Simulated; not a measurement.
## ReF3 (honeycomb trihalide sheet): Hubbard U and Hund's J by constrained RPA

Aim: U, U′ and J for the Re t2g shell of ReF3 (honeycomb trihalide sheet).

Main program and level: unnamed code; non-magnetic PBEsol, then constrained RPA, plane waves, PAW.

## (1) The structure

The cell holds 8 atoms: 2 Re and 6 F. Its edges and angles: a = 4.537 Å, b = 4.537 Å, c = 28.448 Å, α = 90.0°, β = 90.0°, γ = 120.0°. Vacuum lies along c.

The structure was relaxed with PBEsol. The structure was generated from a model, not taken from a measurement. The runs that relaxed it are not among those shown. The program's search for lower electronic states was switched off, so nothing shows that the state found is the lowest. Spin-orbit coupling is left out unless a step names it. The default PAW set here is soft_2. Its files were made with PBE. The Coulomb interaction is cut off across the vacuum.

## (2) PBEsol bands and orbital weights

This step: DFT, PBEsol, plane waves, PAW.

File input.yaml:

```yaml
crystal:
  lattice:
    - [3.70475132, -1.85237566, 1.85237566]
    - [-1.85237566, -1.85237566, -3.70475132]
    - [16.42446046, 16.42446046, -16.42446046]
  atoms:
    - { symbol: Re, position: [0.3333333333, 0.6666666667, 0.3220613049] }
    - { symbol: Re, position: [0.6666666667, 0.3333333333, 0.3220613049] }
    - { symbol: F, position: [0.3412950771, 0.0, 0.3709169614] }
    - { symbol: F, position: [0.0, 0.3412950771, 0.3709169614] }
    - { symbol: F, position: [0.6587049229, 0.6587049229, 0.3709169614] }
    - { symbol: F, position: [0.6587049229, 0.0, 0.2732056483] }
    - { symbol: F, position: [0.0, 0.6587049229, 0.2732056483] }
    - { symbol: F, position: [0.3412950771, 0.3412950771, 0.2732056483] }
  periodic: [true, true, false]
kpoints:
  mp_grid: { grid: [6, 6, 1] }
  band_path:
    path:
      - [0.0, 0.0, 0.0]
      - [0.5, 0.0, 0.0]
      - [0.33333333, 0.33333333, 0.0]
      - [0.0, 0.0, 0.0]
    npoints: 10
hamiltonian:
  xc: pbesol
scf:
  occupations: { method: gaussian, width: 0.08 }
  n_extra_bands: 24
  max_iter: 150
  lower_state_search: "off"
output:
  eigenvalues: true
  forces: true
  stress: true
  fatbands: true
  write_density: true
  write_potential: true
  elf: true
  volumetric_format: npy
```

On the command line:

```bash
$ dft run input.yaml --threads 4 --pin off --max-ram 14745MiB --backend cpu --events-out ev --progress --plain --runs-dir out
```

Numbers of over 12 decimals in the logs are rounded to 6 here.

What it wrote:

```text
scf.n_extra_bands = 24 over 36 filled bands (N_el = 72.0): the run solves 60 bands
Engine: dft, aarch64-unknown-linux-gnu
Pseudopotentials: kind: paw
Pseudopotential: Re, paw, valence charge 15, recommended cutoff 420 eV (normal), Re.paw
Pseudopotential: F, paw, valence charge 7, recommended cutoff 420 eV (normal), F.paw
Functional definition: PBEsol
  exchange = pbesol_x
  correlation = pbesol_c
Crystal: 8 atoms, lattice volume = 507.215 Å³
Basis set: ecut = 420 eV, 9941 PW (Γ), exchange–correlation on 64×64×384 points (8 copies of the dense FFT grid, shifted against one another)
Bands: 60, of which v1, the nominal top of the filled ones, is band 36 counted from 1 (35 counted from 0)
Symmetry: 12 space group operations
Space group: P-31m (ITA 162), of the structure as read, at distance tolerance 8.0e-5 Å
k-points: 7 of 36
Non-local potential: Re, projectors of the file, l = 0: 3, l = 1: 2, l = 2: 2, l = 3: 1
Non-local potential: F, projectors of the file, l = 0: 2, l = 1: 2, l = 2: 1
PAW form: soft (Blöchl's): semilocal exchange-correlation on the pseudo side does not see the compensation charge
PAW frozen core: Re, regenerated for the run's functional, and the local potential with it (the file was generated under x = pbe(κ = 0.804, μ = 0.219515), c = pbe(β = 0.066725))
PAW frozen core: F, regenerated for the run's functional, and the local potential with it (the file was generated under x = pbe(κ = 0.804, μ = 0.219515), c = pbe(β = 0.066725))
PAW one-centre angular grid: Re, 590 points (default); XC on 64 Gauss nodes
PAW one-centre angular grid: F, 110 points (default); XC on 64 Gauss nodes
Initial density: superposition of atomic densities (neutral atoms: chi_scale 0, normalization atom), corrected by the library's trained network
Initial wavefunctions: pseudopotential atomic-orbital guess
Functional: x = pbesol(κ = 0.804, μ = 0.123457), c = pbesol(β = 0.046)
SCF iter   1: F=—  HF=-26273.301020 eV  |F-HF|=—  |Δ(HF+E_count)|=         —  Δρ=9.29e-3  dr2=3.86e-1  ethr=1.77e-3  ⟨swp⟩=13.1  Hψ=3287  notcnv=0  defer=44
preconditioner: auto → LDOS  [insulator: Δε(μ)=0.184 eV  Ē_g=17.307 eV  σ=0.080 eV  W_gap=0.74  n_scr=82 (ndim 8)  ℏωp=12.3 eV  f_vac=0.800  D(μ)=2.90/eV (n_scr^D=8)  ε∞_Penn≈1.5  β→1.0]
SCF iter   2: F=—  HF=-26273.242280 eV  |F-HF|=—  |Δ(HF+E_count)|=   5.87e-2  Δρ=6.14e-3  dr2=8.58e-2  ethr=5.35e-4  ⟨swp⟩=3.3  Hψ=873  notcnv=0  defer=122
SCF iter   3: F=—  HF=-26273.225585 eV  |F-HF|=—  |Δ(HF+E_count)|=   1.67e-2  Δρ=1.52e-3  dr2=6.91e-3  ethr=1.19e-4  ⟨swp⟩=2.7  Hψ=592  notcnv=0  defer=122
SCF iter   4: F=—  HF=-26273.224470 eV  |F-HF|=—  |Δ(HF+E_count)|=   1.12e-3  Δρ=1.88e-4  dr2=2.57e-4  ethr=9.60e-6  ⟨swp⟩=3.3  Hψ=707  notcnv=0  defer=122
SCF iter   5: F=—  HF=-26273.224589 eV  |F-HF|=—  |Δ(HF+E_count)|=   1.19e-4  Δρ=4.31e-5  dr2=5.38e-6  ethr=3.57e-7  ⟨swp⟩=3.4  Hψ=741  notcnv=0  defer=122
SCF iter   6: F=—  HF=-26273.224953 eV  |F-HF|=—  |Δ(HF+E_count)|=   3.64e-4  Δρ=1.01e-5  dr2=5.97e-7  ethr=7.48e-9  ⟨swp⟩=3.1  Hψ=763  notcnv=0  defer=122
SCF iter   7: F=-26273.224955 eV  HF=-26273.224955 eV  |F-HF|=3.87e-7  |Δ(HF+E_count)|=   1.86e-6  Δρ=2.74e-6  dr2=3.16e-8  ethr=1.39e-10  ⟨swp⟩=47.3  Hψ=6519  notcnv=0
SCF 1 converged in 7 iterations: F = -26273.224955 eV  dr2 = 3.16e-8
  greatest PAW one-centre occupation: 0.999 electrons in one spin orbital (limit 2), on the Re atom at site 1 (counted from 0), in its partial waves of l = 0
NSCF: frozen V_eff on 31 k-points
WARN: The output density's exchange-correlation potential varies sharply where the density is thin. Do not read a vacuum level from v_tot or v_xc, or from such a field of the output density. On a cell that repeats whose density bears no net charge and no dipole along the vacuum's axis use v_es (v_loc + v_h of the components); under efield.dipole_correction with no amplitude use v_es + v_field, which holds any externa [...]
SCF converged after 7 iterations
Free energy (F): -26273.224955 eV
Harris-Foulkes:  -26273.224955 eV  (|F-HF|=3.87e-7)
Internal energy: -26273.215130 eV  (E = F + TS)
E sigma→0 (E₀):  -26273.220042 eV
Entropy (-TS):   -0.009826 eV (-1.228 meV/atom)
Fermi energy:    -5.307265 eV
--- Per-component energies (eV) ---
  E_band       = -1832.095509
  E_kinetic    = 2311.792629
  E_local      = -158121.967781  (includes V_loc(G=0)·N_el)
  E_nonlocal   = 548.711220
  E_hartree    = 77659.407857
  E_xc         = -1266.615629
  E_vxc        = -1206.839076  (∫ρ·V_xc dr)
  E_paw        = -18222.354804  (= ΣΔE_a)
  E_vpaw       = -682.605761  (= ΣTr[D̂ρ^β])
  E_aug_tail   = 0.012094  (compensation charges beyond the density's cutoff)
  E_ewald      = 70817.078104
  E_core_change = 0.721179  (= ΣΔE_core)
  E_smearing   = -0.009826  (= −TS)
  E_closure    = -0.000000  (closes the sum)
  Σ components = -26273.224955   (vs F -26273.224955, Δ=0.00e0)
--- Forces (eV/Å), atoms counted from 1 ---
  atom   1  Re     0.00000000     0.00000000     0.00000000
  atom   2  Re    -0.00000000    -0.00000000    -0.00000000
  atom   3  F      0.00016572     0.00051520    -0.00051520
  atom   4  F      0.00051520     0.00051520    -0.00016572
  atom   5  F      0.00051520     0.00016572    -0.00051520
  atom   6  F     -0.00016572    -0.00051520     0.00051520
  atom   7  F     -0.00051520    -0.00051520     0.00016572
  atom   8  F     -0.00051520    -0.00016572     0.00051520
  max |Σ_I F_I| component: 7.16e-18 eV/Å
--- 2D stress c σ (N/m, compression-positive) ---
       -0.019576       0.009788      -0.009788
        0.009788      -0.019576      -0.009788
       -0.009788      -0.009788      -0.019576
  P = ½ c Tr σ = -0.0294 N/m
--- Band table (eV; the first three rows and the last of 7) ---
  k-point 0: bands = [... 32 lower, -8.0788, -6.8821, -6.8821, -6.4402, -6.4402, -4.2232, -3.4520, -3.4520, ... 20 higher]
  k-point 1: bands = [... 32 lower, -8.1910, -7.3498, -7.3020, -5.9383, -5.9227, -4.1982, -3.5355, -3.4318, ... 20 higher]
  k-point 2: bands = [... 32 lower, -8.4600, -7.8814, -7.6939, -5.3685, -5.3566, -4.0808, -3.5867, -3.3892, ... 20 higher]
  k-point 6: bands = [... 32 lower, -8.3989, -8.3989, -8.2730, -4.8989, -4.8989, -3.9330, -3.5608, -3.3727, ... 20 higher]
  ° read free of the cell's end (the report's vacuum.weakly_bound_levels)
```

It took 26 s on 4 threads of Arm Neoverse V1, shared host; peak memory 1.2 GiB.

The electronic bands at the labelled points (eV, zero at the Fermi level):

```
  point  band 32  band 33  band 34  band 35  band 36  band 37  band 38  band 39
      Γ    -5.57    -2.77    -1.57    -1.57    -1.13    -1.13     1.08     1.86
halfway    -5.70    -3.01    -2.33    -2.22    -0.32    -0.30     1.15     1.73
      M    -5.70    -3.36    -2.78    -2.53     0.15     0.18     1.36     1.74
halfway    -5.76    -3.27    -2.93    -2.70     0.26     0.30     1.36     1.74
      K    -5.77    -3.09    -3.09    -2.97     0.41     0.41     1.37     1.75
halfway    -5.74    -3.04    -2.50    -2.32    -0.17    -0.15     1.18     1.69
      Γ    -5.57    -2.77    -1.57    -1.57    -1.13    -1.13     1.08     1.86
```

Of the projections kept (Re 5d, F 2p), the largest for each band there; the rest of the weight can lie on other orbitals:

```
point    band 32     band 33     band 34     band 35     band 36     band 37     band 38     band 39
    Γ  F 2p 0.98  Re 5d 0.57  Re 5d 0.81  Re 5d 0.81  Re 5d 0.76  Re 5d 0.76  Re 5d 0.83  Re 5d 0.74
    M  F 2p 0.99  Re 5d 0.70  Re 5d 0.73  Re 5d 0.66  Re 5d 0.75  Re 5d 0.90  Re 5d 0.86  Re 5d 0.67
    K  F 2p 0.98  Re 5d 0.77  Re 5d 0.77  Re 5d 0.61  Re 5d 0.78  Re 5d 0.78  Re 5d 0.92  Re 5d 0.65
    Γ  F 2p 0.98  Re 5d 0.57  Re 5d 0.81  Re 5d 0.81  Re 5d 0.76  Re 5d 0.76  Re 5d 0.83  Re 5d 0.74
```

Valence density in the ca plane at fractional y = 0.333, with atoms of Re and F within 0.2 Å of it. It is the smooth field of the valence electrons, not physical close to the nuclei.

Ten steps, logarithmic in the rise over the least value, from '0' (0 e/Å³) to '9' (11 e/Å³), each cell a mean:
```
00000000000000000000112333589741000000000000
00000000000000000001123555456420000000000000
00000000000000000001125787532100000000000000
00000000000000000000136888631000000000000000
00000000000000000001236888631100000000000000
00000000000000000013444676421100000000000000
00000000000000000136874444211000000000000000
00000000000000000148995322211000000000000000
00000000000000000137985222111000000000000000
00000000000000000024553222233210000000000000
00000000000000000001222222467630000000000000
00000000000000000000011223599841000000000000
```
Columns run along c (16.0 Å, from fractional 0.02 to 0.58 of the cell), rows up along a (4.5 Å). Atoms in or near the plane, at fractional coordinates: Re at (0.32, 0.67), F at (0.37, 0.00), F at (0.27, 0.34).

ELF in the ca plane at fractional y = 0.333, with atoms of Re and F within 0.2 Å of it. It is the smooth field of the valence electrons, not physical close to the nuclei.

Ten even steps from '0' (0.00) to '9' (0.81), each cell a mean:
```
00000000000000000000002432788985100000000000
00000000000000000000012662389862000000000000
00000000000000000000015886323210000000000000
00000000000000000000028858720000000000000000
00000000000000000001126878620000000000000000
00000000000000000135652477310000000000000000
00000000000000001479995245200000000000000000
00000000000000001599787334200000000000000000
00000000000000001489897222100000000000000000
00000000000000000258884121256531000000000000
00000000000000000012221222699973100000000000
00000000000000000000001333787995100000000000
```
Columns run along c (16.0 Å, from fractional 0.02 to 0.58 of the cell), rows up along a (4.5 Å). Atoms in or near the plane, at fractional coordinates: Re at (0.32, 0.67), F at (0.37, 0.00), F at (0.27, 0.34).

[end of part 1 of 2]

[Paths, hosts, dates, memory and timing lines, banners, echoed tables and standing remarks are left out of the program output.]

[Logs are printed without paths, hosts, clocks, repeated set-up lines and the standing remarks that a program may print on its own settings, such as how far it seeks lower states.]

[Runs of the session that timed out or met a known fault of the program may be left out.]

[Hosts, paths, dates, database ids (printed as entryN), source tags and the programs' standing remarks are cut or masked in the printed files.]
